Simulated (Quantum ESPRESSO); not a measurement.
# Angle-resolved view of the (001) face of hcp Ti (10-atom slab)

Wanted: the bands by layer, the work function or ionisation potential, and valence spectra of the (001) face of hcp Ti (10-atom slab).

Calculated with Quantum ESPRESSO 7.5; DFT, PBEsol, plane waves, ultrasoft GBRV pseudopotentials, scalar-relativistic.

Most raw output is cut from this account.

**1. Starting point**

The cell holds 10 atoms: 10 Ti. Its edges and angles: a = 2.951 Å, b = 2.951 Å, c = 35.075 Å, α = 90.0°, β = 90.0°, γ = 60.0°. It derives from Ti. How the cell was made: stoichiometric; both faces alike; layers: 10. Regions: L1, 1 atom (1 Ti); L2, 1 atom (1 Ti); L3, 1 atom (1 Ti); mid, 2 atoms (2 Ti); rest, 5 atoms (5 Ti). Vacuum lies along c.

**2. Relaxing the atoms**

The cut or typed positions aren't at rest, and spectra shift with geometry, so the relaxation comes first. 4 atoms are held to stand for the bulk.

relax.in

```
&control
  calculation = 'relax'
  prefix = 'pes'
  outdir = './tmp'
  pseudo_dir = './pp'
  tprnfor = .true.
  nstep = 45
  forc_conv_thr = 0.00117
/
&system
  ibrav = 0
  nat = 10
  ntyp = 1
  ecutwfc = 40.0
  ecutrho = 200.0
  occupations = 'smearing'
  nbnd = 70
  smearing = 'fd'
  degauss = 0.00367
/
&electrons
  conv_thr = 6e-08
  mixing_beta = 0.3
  electron_maxstep = 120
  mixing_mode = 'local-TF'
/
&ions
/
ATOMIC_SPECIES
Ti 47.8670 ti_pbesol_v1.4.uspp.F.UPF
CELL_PARAMETERS angstrom
 2.951000000 0.000000000 0.000000000
 1.475500000 2.555640967 0.000000000
 0.000000000 0.000000000 35.074566500
ATOMIC_POSITIONS crystal
Ti 0.000000000 0.000000000 0.800425188
Ti 0.666666667 0.666666667 0.733664035
Ti 0.000000000 0.000000000 0.666902882
Ti 0.666666667 0.666666667 0.600141729 0 0 0
Ti 0.000000000 0.000000000 0.533380576 0 0 0
Ti 0.666666667 0.666666667 0.466619424 0 0 0
Ti 0.000000000 0.000000000 0.399858271 0 0 0
Ti 0.666666667 0.666666667 0.333097118
Ti 0.000000000 0.000000000 0.266335965
Ti 0.666666667 0.666666667 0.199574812
K_POINTS automatic
12 12 1 0 0 0
```

On the command line:

```sh
OMP_NUM_THREADS=1 mpirun -n 4 pw.x -nk 4 -in relax.in > relax.out
```

The job ended after 89 min (4 MPI ranks of Intel Xeon at 2.50GHz (Skylake/Cascade Lake), shared host).

The run was cut off at its time limit.

**3. Self-consistent run**

The self-consistent run comes first.

scf.in

```
&control
  calculation = 'scf'
  prefix = 'pes'
  outdir = './tmp'
  pseudo_dir = './pp'
  tprnfor = .true.
/
&system
  ibrav = 0
  nat = 10
  ntyp = 1
  ecutwfc = 40.0
  ecutrho = 200.0
  occupations = 'smearing'
  nbnd = 71
  smearing = 'fd'
  degauss = 0.00367
/
&electrons
  conv_thr = 6e-08
  mixing_beta = 0.3
  electron_maxstep = 120
  mixing_mode = 'local-TF'
/
ATOMIC_SPECIES
Ti 47.8670 ti_pbesol_v1.4.uspp.F.UPF
CELL_PARAMETERS angstrom
 2.951000090 0.000000000 0.000000000
 1.475500050 2.555639860 0.000000000
 0.000000000 0.000000000 35.074569030
ATOMIC_POSITIONS crystal
Ti 0.000000000 0.000000000 0.791024360
Ti 0.666666670 0.666666670 0.730817350
Ti 0.000000000 0.000000000 0.665115810
Ti 0.666666670 0.666666670 0.600141730
Ti 0.000000000 0.000000000 0.533380580
Ti 0.666666670 0.666666670 0.466619420
Ti 0.000000000 0.000000000 0.399858270
Ti 0.666666670 0.666666670 0.334884190
Ti 0.000000000 0.000000000 0.269182650
Ti 0.666666670 0.666666670 0.208975640
K_POINTS automatic
18 18 1 0 0 0
```

On the command line:

```sh
OMP_NUM_THREADS=1 mpirun -n 4 pw.x -nk 4 -in scf.in > scf.out
```

Wall time 9.4 min (4 MPI ranks); 38 min of CPU time.

This step gave:

| Property | Result |
| --- | --- |
| free energy | -16208.5007 eV |
| Fermi energy | 7.269 eV |

**4. Planar potential and vacuum level**

pp.x writes the bare plus Hartree potential and average.x takes its planar mean, whose flat part in the vacuum is the vacuum level.

pp.in

```
&inputpp
  prefix = 'pes'
  outdir = './tmp'
  filplot = 'v.dat'
  plot_num = 11
/
```

average.in

```
1
v.dat
1.0
400
3
3.779
```

On the command line:

```sh
OMP_NUM_THREADS=1 pp.x -in pp.in > pp.out
OMP_NUM_THREADS=1 average.x < average.in > average.out
```

Run time: 5.1 s. Hardware: 1 MPI rank.

Numbers from this step:

| Property | Result |
| --- | --- |
| work function, upper face | 4.476 eV |
| work function, lower face | 4.476 eV |

The planar mean, electrostatic potential oscillates, so the rows of the table below give means over windows of 2.28 Å about each position, cut where the curve ends. Its maxima inside the range that stand out by 2 % of the span (Å: eV): 8.4: -1.64, 10.6: -0.552, 12.9: -0.687, 15.2: -0.272, 17.5: -0.255, 19.9: -0.272, 22.2: -0.687, 24.5: -0.552, 26.7: -1.64. Its minima: 7.4: -19.4, 9.5: -19.2, 11.8: -19.3, 14.0: -19.4, 16.4: -19.3, 18.7: -19.3, 21.0: -19.4, 23.3: -19.3, 25.6: -19.2, 27.7: -19.4.

From the Fermi level. The planar mean, electrostatic potential by z; means over each step:

| z (Å) | planar mean, electrostatic potential (eV) |
| --- | --- |
| 1.14 | 4.48 |
| 3.42 | 4.45 |
| 5.70 | 1.31 |
| 7.98 | -9.99 |
| 10.26 | -8.73 |
| 12.54 | -8.92 |
| 14.82 | -8.49 |
| 17.10 | -8.54 |
| 19.38 | -8.59 |
| 21.66 | -8.94 |
| 23.94 | -8.80 |
| 26.22 | -9.76 |
| 28.50 | -6.63 |
| 30.78 | 4.31 |
| 33.06 | 4.48 |

**5. Bands by layer**

The bands are solved at chosen points on the fixed potential, and their plane-wave coefficients give each state's share by layer.

bands.in, as its differences from scf.in of step 3:

```diff
@@ -1,3 +1,3 @@
 &control
-  calculation = 'scf'
+  calculation = 'bands'
   prefix = 'pes'
@@ -5,3 +5,3 @@
   pseudo_dir = './pp'
-  tprnfor = .true.
+  verbosity = 'high'
 /
@@ -23,2 +23,3 @@
   mixing_mode = 'local-TF'
+  diago_full_acc = .true.
 /
@@ -41,3 +42,12 @@
 Ti 0.666666670 0.666666670 0.208975640
-K_POINTS automatic
-18 18 1 0 0 0
+K_POINTS crystal
+48
+ -0.33333333 0.33333333 0.00000000 1
+ -0.36666667 0.31666667 0.00000000 1
+ -0.40000000 0.30000000 0.00000000 1
+ -0.43333333 0.28333333 0.00000000 1
+ -0.46666667 0.26666667 0.00000000 1
+ 0.50000000 0.25000000 0.00000000 1
+ ! [... 40 more points ...]
+ -0.36666667 0.26666667 0.00000000 1
+ -0.35000000 0.30000000 0.00000000 1
```

On the command line:

```sh
OMP_NUM_THREADS=1 mpirun -n 4 pw.x -nk 4 -in bands.in > bands.out
```

Elapsed: 5.1 min, on 4 MPI ranks.

A(k,E), total over k along the path and E. Zero: Fermi level.

Ten even steps from '_' (0.0 eV⁻¹) to '@' (16.1 eV⁻¹), each cell a mean:
```
____________________________________________________________
____________________________________________________________
____________________________________________________________
____________________________________________________________
____________..............................::::--::..________
......::----====++**####%%####****++++++++++++++====--::....
++++++++==========**%%%%%%%%%%**++========------==++++++++++
**++++==------==++++==------==++++====--::........::--++++**
======++++++++++==::..______..::--==========================
@@##**++++++==::..________________..--------------====++%%@@
++**##==--::::::..______________..::::--------::----++****++
....::--::::....::....______....::::..::::--++++++++==::....
______..::::........::::::::::..........::--------....______
__________::..........................::::..________________
____________............................____________________
____________..........................______________________
________________....................________________________
__________________................__________________________
____________________..........______________________________
____________________________________________________________
____________________________________________________________
____________________________________________________________
```
Columns: k along the path (Å⁻¹) from 0 to 3.36; rows upwards: E (eV) from -7.7 to 3.7.

A(k,E), top over k along the path and E. Zero: Fermi level.

Ten even steps from '0' (0.01 eV⁻¹) to '9' (2.91 eV⁻¹), each cell a mean:
```
000000000000000000000000000000
000000000000000000000000000000
000000000000000000000000000000
000000000000000000000000000000
000000111111111111111133221000
112443456898888977655554455311
887544445789999754445555567888
776543456654445665543211124567
555677664211111245543333334455
876666421000000011344444445578
676433321000000012333333345766
112332222110000122223456664211
000122111222222211123333211000
000002111111211111122100000000
000000111111111111110000000000
000000011111111111100000000000
000000001111111111000000000000
000000000111111100000000000000
000000000001111000000000000000
000000000000000000000000000000
000000000000000000000000000000
000000000000000000000000000000
```
Columns: k along the path (Å⁻¹) from 0 to 3.36; rows upwards: E (eV) from -7.7 to 3.7.

A(k,E), middle over k along the path and E. Zero: Fermi level.

Ten even steps from '0' (0.01 eV⁻¹) to '9' (5.50 eV⁻¹), each cell a mean:
```
000000000000000000000000000000
000000000000000000000000000000
000000000000000000000000000000
000000000000000000000000000000
000000001101111010001122310000
000123334456665443445655532000
333444444466766533333222244433
444332234432223443321111112444
334344433200000133333333333333
975444320000000001232233333579
456432211000000001222222234554
011321111110000111112344444210
000121111111111111112332210000
000001110101111000112100000000
000000110000000001110000000000
000000011000000011100000000000
000000001110001111000000000000
000000000111111110000000000000
000000000011111000000000000000
000000000000000000000000000000
000000000000000000000000000000
000000000000000000000000000000
```
Columns: k along the path (Å⁻¹) from 0 to 3.36; rows upwards: E (eV) from -7.7 to 3.7.

Peaks of A(k,E) at the labelled points: for each region the eleven nearest the zero at most, each over 6 % of that point's highest, and the highest may be left out; weight and spread sum the levels within three half widths or 0.3 eV, so near peaks share levels. Peaks of the spectral function, the first 40 of 43 rows:

| point | weight on | E (eV) | A (1/eV) | weight near the peak | rms spread of levels (eV) |
| --- | --- | --- | --- | --- | --- |
| K | total | -1.32 | 20.61 | 19 | 0.238 |
| K | total | 0.1 | 14.04 | 12 | 0.164 |
| K | top | -1.38 | 3.094 | 3.469 | 0.321 |
| K | top | -0.8 | 1.983 | 2.055 | 0.254 |
| K | top | 0.12 | 3.602 | 2.971 | 0.153 |
| K | middle | -1.26 | 7.097 | 5.693 | 0.157 |
| K | middle | 0.06 | 3.265 | 2.848 | 0.153 |
| Γ | total | -5.96 | 2.974 | 3 | 0.237 |
| Γ | total | -5.56 | 2.548 | 4 | 0.394 |
| Γ | total | -5.08 | 2.329 | 3 | 0.413 |
| Γ | total | -4.52 | 2.239 | 3 | 0.46 |
| Γ | total | -3.94 | 2.314 | 3 | 0.443 |
| Γ | total | -3.42 | 2.611 | 4 | 0.425 |
| Γ | total | -2.8 | 3.856 | 3 | 0.143 |
| Γ | total | 0.62 | 23.33 | 19 | 0.176 |
| Γ | top | -5.88 | 0.494 | 0.515 | 0.22 |
| Γ | top | -5.54 | 0.587 | 0.762 | 0.364 |
| Γ | top | -5.08 | 0.549 | 0.706 | 0.405 |
| Γ | top | -4.54 | 0.461 | 0.647 | 0.465 |
| Γ | top | -3.94 | 0.478 | 0.646 | 0.449 |
| Γ | top | -3.42 | 0.615 | 0.949 | 0.405 |
| Γ | top | -3.02 | 0.778 | 0.822 | 0.262 |
| Γ | top | -0.16 | 1.768 | 1.052 | 0.178 |
| Γ | top | 0.6 | 5.009 | 3.651 | 0.12 |
| Γ | middle | -6.1 | 0.957 | 0.937 | 0.266 |
| Γ | middle | -5.54 | 0.785 | 1.216 | 0.41 |
| Γ | middle | -5.08 | 0.652 | 0.845 | 0.404 |
| Γ | middle | -4.52 | 0.532 | 0.797 | 0.479 |
| Γ | middle | -3.94 | 0.653 | 0.741 | 0.419 |
| Γ | middle | -3.42 | 0.632 | 0.915 | 0.422 |
| Γ | middle | -2.74 | 1.061 | 0.834 | 0.155 |
| Γ | middle | 0.68 | 5.942 | 5.519 | 0.233 |
| M | total | -2.24 | 10.2 | 11 | 0.282 |
| M | total | -0.9 | 8.885 | 8 | 0.216 |
| M | total | 0.44 | 7.554 | 9 | 0.276 |
| M | total | 1 | 9.318 | 10 | 0.284 |
| M | top | -2.24 | 2.19 | 2.082 | 0.258 |
| M | top | 0.4 | 2.083 | 1.65 | 0.201 |
| M | top | 1.24 | 1.611 | 1.445 | 0.208 |
| M | middle | -2.22 | 2.697 | 3.207 | 0.307 |

States with weight above 0.08 nearest the zero at K of the zone, within the window kept, -6.1 to 1.3 eV (levels that the program groups as degenerate share a row):

| E (eV) | weight, total | weight, top | weight, middle |
| --- | --- | --- | --- |
| -1.23 | 1.00 | 0.04 | 0.66 |
| -1.23 | 1.00 | 0.04 | 0.76 |
| -1.14 | 2.00 | 0.13 | 1.17 |
| -0.79 | 2.00 | 0.83 | 0.07 |
| -0.17 | 2.00 | 0.22 | 0.79 |
| -0.06 | 2.00 | 0.38 | 0.57 |
| 0.08 | 2.00 | 0.36 | 0.45 |
| 0.12 | 2.00 | 0.98 | 0.00 |
| 0.18 | 2.00 | 0.22 | 0.98 |
| 0.33 | 2.00 | 0.82 | 0.05 |

States with weight above 0.08 nearest the zero at Γ of the zone, within the window kept, -6.1 to 1.3 eV (levels that the program groups as degenerate share a row):

| E (eV) | weight, total | weight, top | weight, middle |
| --- | --- | --- | --- |
| -0.19 | 1.00 | 0.41 | 0.05 |
| -0.17 | 1.00 | 0.44 | 0.01 |
| 0.10 | 1.00 | 0.04 | 0.62 |
| 0.17 | 1.00 | 0.09 | 0.62 |
| 0.42 | 1.00 | 0.07 | 0.44 |
| 0.52 | 1.00 | 0.14 | 0.13 |
| 0.54 | 2.00 | 0.55 | 0.29 |
| 0.56 | 2.00 | 0.74 | 0.09 |
| 0.57 | 2.00 | 0.33 | 0.56 |
| 0.61 | 2.00 | 0.54 | 0.06 |

States with weight above 0.08 nearest the zero at M of the zone, within the window kept, -6.1 to 1.3 eV (levels that the program groups as degenerate share a row):

| E (eV) | weight, total | weight, top | weight, middle |
| --- | --- | --- | --- |
| -0.92 | 1.00 | 0.07 | 0.48 |
| -0.84 | 1.00 | 0.06 | 0.35 |
| -0.73 | 1.00 | 0.11 | 0.31 |
| -0.72 | 1.00 | 0.17 | 0.36 |
| 0.33 | 1.00 | 0.40 | 0.06 |
| 0.37 | 1.00 | 0.42 | 0.03 |
| 0.44 | 1.00 | 0.15 | 0.32 |
| 0.51 | 1.00 | 0.27 | 0.08 |
| 0.74 | 1.00 | 0.24 | 0.45 |
| 0.90 | 1.00 | 0.10 | 0.49 |

**6. Outcome**

```yaml
work_function: 4.48 eV
states_held_at_the_top: 0.12 eV at K (49 % on each face); -0.17 eV at Γ (44 % on each face); -0.19 eV at Γ (41 % on each face); 0.33 eV at M (40 % on each face)
```

In words: The Fermi level of the (001) face of hcp Ti (10-atom slab) lies 4.48 eV below the vacuum. 8 levels of weight over 0.3 between −3.0 and 3.0 eV at the labelled points keep to the outer layers (over 36 % in the top region, under 6 % in the middle), as surface states do; of these the nearest to the zero is at 0.12 eV (K), an empty state that only inverse or two-photon photoemission would see. Small or evenly spaced maxima in the DOS and spectra can be ripples of the k-mesh or the slab's few quantum-well levels.

[Logs are printed without paths, hosts, clocks, repeated set-up lines and the standing remarks that a program may print on its own settings, such as how far it seeks lower states.]

[Hosts, paths, dates, database ids (printed as entryN), source tags and the programs' standing remarks are cut or masked in the printed files.]

[Maps of the electrostatic potential energy from the unnamed code leave out the sawtooth potential of an applied field or a dipole correction, so their vacuum need not be flat; work functions include it.]
